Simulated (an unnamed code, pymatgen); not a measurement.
**An unknown phase: cell and symmetry from its lines**

The list is the powder pattern of one crystalline phase, taken with X-rays of λ = 0.4592 Å. It contains Mn and Ti. Its calculated density is 6.02 g/cm³.

Calculated pattern (pymatgen): kinematic powder X-ray diffraction, neutral independent atoms without anomalous dispersion, Lorentz-polarisation factor of an unpolarised beam without monochromator, isotropic B of 1.08 Å² (Mn) and 1.2 Å² (Ti). In this Laue class inequivalent planes fall at the same angle; a line is named by one strong member, which may differ between radiations. Listed are lines of intensity 1 or more between 2° and 20°.

2θ in degrees (relative intensity): 7.694 (1.1), 9.427 (9.0), 10.889 (13), 12.179 (100), 13.347 (49), 16.365 (8.2), 18.106 (8.8), 19.698 (2.2)

Find the lattice, the cell and the symmetry.

Take 1/d² = (2 sin θ/λ)² for each line. The values are whole multiples N of one number, 0.042695 Å⁻², so the metric is cubic with N = h² + k² + l².

```
2θ (°)  1/d² (Å⁻²)   N       hkl  a = d√N (Å)
 7.694     0.08539   2       110       4.8396
 9.427     0.12809   3       111       4.8395
10.889     0.17077   4       200       4.8397
12.179     0.21347   5       210       4.8397
13.347     0.25618   6       211       4.8395
16.365     0.38426   9  221, 300       4.8396
18.106     0.46965  11       311       4.8396
19.698     0.55503  13       302       4.8397
```

Cell: a = 4.840 Å; volume 113.3 Å³.

In the true structure no condition holds for general hkl: the lattice is primitive. Further conditions: h00: h=2n (conditions on zones mark glide planes, those on rows screw axes). Absences alone leave P2_13 and P4_232; intensities must choose among them.

The cell's mass is ρV/1.6605 = 411 u, which 4 × TiMn (102.81 u each) matches.

The pattern was computed from this structure, TiMn, P2_13 (no. 198):

```csv
site,atom,x,y,z
4a,Mn,0.8494,0.6506,0.3494
4a,Ti,0.1543,0.3457,0.6543
```

A made-up structure: cell and coordinates come from a PBE relaxation of a made-up starting structure.

What the underlying runs cost (TiMn), all on 4 threads of Intel Xeon 6975P-C (Granite Rapids), shared host:

| program | run | level | atoms | k-mesh | cutoff | wall time |
| --- | --- | --- | --- | --- | --- | --- |
| pymatgen | X-ray powder pattern | – | – | – | – | 0.92 s |
| unnamed code | cell relaxation | PBE, spin-polarised | 8 | 6×6×6 | 420 eV | 39 s |

[Logs are printed without paths, hosts, clocks, repeated set-up lines and the standing remarks that a program may print on its own settings, such as how far it seeks lower states.]

[A formula made up here can match a known compound.]
